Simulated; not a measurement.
**Band gap of MgI2/MgI2 (1T bilayer) from density functionals to GW**

Aim: the gap of MgI2/MgI2 (1T bilayer) at several levels of theory on one structure, with the time that each takes.

Method: density functionals, hybrids and G0W0, plane waves, PAW.

Report form: the programs' logs are mostly left out.

### 1. The starting structure

The cell holds 6 atoms: 2 Mg and 4 I. Cell: a = 4.129 Å, b = 4.129 Å, c = 43.600 Å, α = 90.0°, β = 90.0°, γ = 120.0°. It derives from I2Mg1. Regions: layer 1 (MgI2), 3 atoms (1 Mg and 2 I); layer 2 (MgI2), 3 atoms (1 Mg and 2 I). Vacuum lies along c.

The structure was relaxed with PBE-D3(BJ). At the settings of the band run the largest force is still 0.10 eV/Å. The runs that relaxed it are not among those shown. Spin-orbit coupling is left out unless a step names it. The default PAW set here is soft_2. Its files were made with PBE. The Coulomb interaction is cut off across the vacuum.

### 2. PBE on the 6×6×1 mesh

Levels along a band path and on the mesh show where this functional puts the band edges.

This step: DFT, PBE, plane waves, PAW.

input.yaml reads:

```yaml
crystal:
  lattice:
    - [4.1287607801, 0.0, 0.0]
    - [-2.06438039, 3.5756117217, 0.0]
    - [0.0, 0.0, 43.6]
  atoms:
    - { symbol: Mg, position: [0.0, 0.0, 0.4215036239] }
    - { symbol: I, position: [0.3333333333, 0.6666666667, 0.4599560001] }
    - { symbol: I, position: [0.6666666667, 0.3333333333, 0.3829690009] }
    - { symbol: Mg, position: [0.3333333333, 0.6666666667, 0.5785012685] }
    - { symbol: I, position: [0.0, 0.0, 0.6170309991] }
    - { symbol: I, position: [0.6666666667, 0.3333333333, 0.540040629] }
  periodic: [true, true, false]
kpoints:
  mp_grid: { grid: [6, 6, 1] }
  band_path:
    path:
      - [0, 0, 0]
      - [0.5, 0, 0]
      - [0.3333333333333, 0.3333333333333, 0]
      - [0, 0, 0]
    npoints: 10
hamiltonian:
  xc: pbe
scf:
  occupations: { method: fermi_dirac, width: 0.02 }
  n_extra_bands: 6
output:
  eigenvalues: true
  forces: true
  stress: true
  write_density: true
  write_potential: true
  elf: true
  volumetric_format: npy
```

The run is started by

```bash
> dft run input.yaml --threads 4 --pin off --max-ram 17510MiB --backend cpu --events-out ev --progress --plain --runs-dir out
```

It took 22 s on 4 threads of Arm Neoverse V1, shared host; peak memory 1.4 GiB.

This step gave:

* filled bands: 44
* gap: 3.545 eV
* valence top at: Γ
* conduction bottom at: M
* least direct gap: 3.956 eV
* cell height: 43.60 Å
* thickness between outer atoms: 10.21 Å
* ionisation potential (top face): 6.324 eV
* electron affinity (top face): 2.779 eV

Over mesh and path the gap is 3.545 eV, from k = Γ to k = (0.500, 0.000, 0.000). The least direct gap found is 3.956 eV, at k = Γ. The program's warnings for this run: xc potential rough in thin density.

### 3. PBE+SOC on the 6×6×1 mesh

This run has two-component orbitals with spin-orbit coupling.

This step: DFT, PBE with spin-orbit coupling, plane waves, PAW.

input.yaml, the sections that differ from step 2:

```yaml
kpoints:
  mp_grid: { grid: [6, 6, 1] }
  band_path:
    path: [[0.0, 0.0, 0.0], [0.5, 0.0, 0.0], [0.3333333333, 0.3333333333, 0.0]]
    npoints: 1
scf:
  occupations: { method: fixed }
  n_extra_bands: 12
magnetization:
  noncollinear: true
  spin_orbit: true
# crystal, hamiltonian, output: as in step 2
```

It took 94 s on 4 threads; peak memory 4.1 GiB.

Numbers from this step:

| Quantity | Value |
| --- | --- |
| gap | 3.189 eV |
| valence top at | Γ |
| conduction bottom at | M |
| least direct gap | 3.602 eV |
| cell height | 43.60 Å |
| thickness between outer atoms | 10.21 Å |
| ionisation potential (top face) | 5.957 eV |
| electron affinity (top face) | 2.768 eV |

Over mesh and listed points the gap is 3.189 eV, from k = Γ to k = (0.500, 0.000, 0.000). The least direct gap found is 3.602 eV, at k = Γ. PBE+SOC against PBE: 3.189 − 3.545 = −0.356 eV, with the same mesh, set of files (read in its fully relativistic form for the spin-orbit run) and cutoff, and both edges at the same k points. The spin-orbit run sees mesh and listed points alone, so its gap is an upper bound: the coupling can move an edge off these points, the more so as this crystal has no centre of inversion, and the change over the zone, its sign included where it is small, is not known.

### 4. HSE06 on the 3×3×1 mesh

HSE06 mixes in a quarter of exact exchange at short range.

This step: DFT, HSE06, plane waves, PAW.

input.yaml: that of step 3 with these lines changed.

```diff
@@ -14,3 +14,3 @@
 kpoints:
-  mp_grid: { grid: [6, 6, 1] }
+  mp_grid: { grid: [3, 3, 1] }
   band_path:
@@ -19,13 +19,8 @@
 hamiltonian:
-  xc: pbe
+  xc: hse06
 scf:
   occupations: { method: fixed }
-  n_extra_bands: 12
-magnetization:
-  noncollinear: true
-  spin_orbit: true
+  n_extra_bands: 6
 output:
   eigenvalues: true
-  forces: true
-  stress: true
   write_density: true
```

Run time: 2.1 min. Hardware: 4 threads; peak memory 5 GiB.

Numbers from this step:

- gap: 4.500 eV
- valence top at: Γ
- conduction bottom at: M
- least direct gap: 4.972 eV
- ionisation potential (top face): 6.976 eV
- electron affinity (top face): 2.476 eV
- exact-exchange fraction: 0.25

Over mesh and listed points the gap is 4.500 eV, from k = Γ to k = (0.500, 0.000, 0.000). The least direct gap found is 4.972 eV, at k = (0.500, 0.000, 0.000). On the 3×3×1 mesh alone the same run gives 4.989 eV, so that mesh misses an edge of HSE06: 4.989 − 4.500 = +0.489 eV. HSE06 against PBE: 4.500 − 3.545 = +0.955 eV. The runs also differ in mesh (6×6×1 and 3×3×1), so how much of this comes from the functional alone is not known. The program's warnings for this run: xc potential rough in thin density.

### 5. G0W0@PBE, 3×3×1 mesh, 949 empty bands, screening to 75 eV

G0W0 replaces the xc potential by a self-energy built once from the orbitals of the start. Levels are corrected in the window of bands that the input names, at points of the mesh.

This step: G0W0 on PBE, plane waves, PAW.

input.yaml: that of step 4 with these lines changed.

```diff
@@ -15,15 +15,12 @@
   mp_grid: { grid: [3, 3, 1] }
-  band_path:
-    path: [[0.0, 0.0, 0.0], [0.5, 0.0, 0.0], [0.3333333333, 0.3333333333, 0.0]]
-    npoints: 1
 hamiltonian:
-  xc: hse06
+  xc: pbe
 scf:
   occupations: { method: fixed }
-  n_extra_bands: 6
-output:
-  eigenvalues: true
-  write_density: true
-  write_potential: true
-  elf: true
-  volumetric_format: npy
+  convergence: { dr2_threshold: 1.0e-10 }
+gw:
+  n_empty_bands: 949
+  ecut_chi: 75.0
+  qp_bands: [v2, c2]
+  qp_kpoints: band_edges
+  screening: { model: contour_deformation }
```

Elapsed: 12 min, on 4 threads; peak memory 13 GiB.

This step gave:

* bands summed: 993
* plane waves in the screening matrix: 895
* G0W0 gap over the corrected points: 5.698 eV
* k of the valence top: 0, 0, 0
* k of the conduction bottom: 0, 0, 0
* starting gap on the mesh: 3.943 eV
* Z at the valence top: 0.7866
* Z at the conduction bottom: 0.8177
* least direct G0W0 gap over the corrected points: 5.698 eV

Over all 3 irreducible mesh points the G0W0 gap is 5.698 eV, direct, at k = Γ. The PBE gap of this run on the mesh is 3.943 eV. The two states that bound the G0W0 gap lie that far apart at the start, so the correction of the gap is 5.698 − 3.943 = +1.755 eV.

### 6. Gap and time by level

Each gap is the least one over the points named; times are wall times on shared hosts, not benchmarks. A G0W0 time includes the run's own self-consistent start. Runs with listed points see these and the mesh alone, so an edge that moves elsewhere is missed. Rows marked * are further runs, not shown as steps, whose inputs differ from the G0W0 step on the same start in the columns given; solver thresholds can differ too.

| level | mesh | files, cutoff | bands summed, screening | points | gap (eV) | valence top | conduction bottom | least direct gap (eV) | time |
| --- | --- | --- | --- | --- | --- | --- | --- | --- | --- |
| PBE | 6×6×1 | soft_2 PAW, 420 eV | - | mesh and path | 3.545 | Γ | (0.500, 0.000, 0.000) | 3.956 | 22 s |
| PBE+SOC | 6×6×1 | soft_2 PAW, 420 eV | - | mesh and listed points | 3.189 | Γ | (0.500, 0.000, 0.000) | 3.602 | 94 s |
| HSE06 | 3×3×1 | soft_2 PAW, 420 eV | - | mesh and listed points | 4.500 | Γ | (0.500, 0.000, 0.000) | 4.972 | 2.1 min |
| G0W0@PBE* | 3×3×1 | soft_2 PAW, 420 eV | 427, 41 eV | all 3 irreducible mesh points | 5.506 | Γ | Γ | 5.506 | 2.1 min |
| G0W0@PBE | 3×3×1 | soft_2 PAW, 420 eV | 993, 75 eV | all 3 irreducible mesh points | 5.698 | Γ | Γ | 5.698 | 12 min |

### 7. Summary of results

| Quantity | Value |
| --- | --- |
| PBE, over mesh and path | 3.545 eV |
| PBE+SOC, over mesh and listed points | 3.189 eV |
| HSE06, over mesh and listed points | 4.500 eV |
| G0W0@PBE (993 bands, 3×3×1), over all 3 irreducible mesh points | 5.698 eV |
| known limits | finite bands, screening cutoff and k mesh; no spin-orbit coupling in G0W0 |

The rows run from 3.189 eV (PBE+SOC) to 5.698 eV (G0W0@PBE (993 bands, 3×3×1)). They differ in mesh, bands and screening cutoff of G0W0 and the points over which the gap was sought as well as in level, so only pairs that share these are like for like. PBE+SOC against PBE: 3.189 − 3.545 = −0.356 eV, with the same mesh, set of files (read in its fully relativistic form for the spin-orbit run) and cutoff, and both edges at the same k points. The spin-orbit run sees mesh and listed points alone, so its gap is an upper bound: the coupling can move an edge off these points, the more so as this crystal has no centre of inversion, and the change over the zone, its sign included where it is small, is not known. G0W0@PBE (993 bands, 3×3×1) moves the gap of its own start on the mesh by 5.698 − 3.943 = +1.755 eV, between the same two levels. Over mesh and path, PBE puts the conduction bottom at k = (0.500, 0.000, 0.000), where no G0W0 correction was computed. The G0W0 gap over the whole zone is therefore not known from this run; at its settings it can only be equal to or under the 5.698 eV found, and no correction is carried over from another point. For the start itself the gap is 3.545 eV over mesh and path and 3.943 eV on the mesh of the G0W0 run, in runs that differ in mesh (6×6×1 and 3×3×1). What spin-orbit coupling does to the G0W0 levels was not computed, so no sum with the G0W0 gap is formed. For G0W0@PBE: from 427 bands and 41 eV to 993 bands and 75 eV the gap moves by 5.698 − 5.506 = +0.192 eV; bands and screening cutoff rise together, so their parts are not told apart. Two runs can't test a law of convergence, so the limit is not known. The G0W0 runs are scalar-relativistic. No pair of G0W0 runs that differ in the mesh alone is shown (3×3×1 is a supercell whose nearest images lie 12 Å apart), so the error from the mesh is not known here. G0W0 is shown with one set of atomic data (soft_2 PAW), so the error from the files is not known here.

[Paths, hosts, dates, memory and timing lines, banners, echoed tables and standing remarks are left out of the program output.]

[Logs are printed without paths, hosts, clocks, repeated set-up lines and the standing remarks that a program may print on its own settings, such as how far it seeks lower states.]

[Runs of the session that timed out or met a known fault of the program may be left out.]

[Cells called generated may have been cut or substituted from an entry of the Crystallography Open Database or the Materials Project.]

[Hosts, paths, dates, database ids (printed as entryN), source tags and the programs' standing remarks are cut or masked in the printed files.]
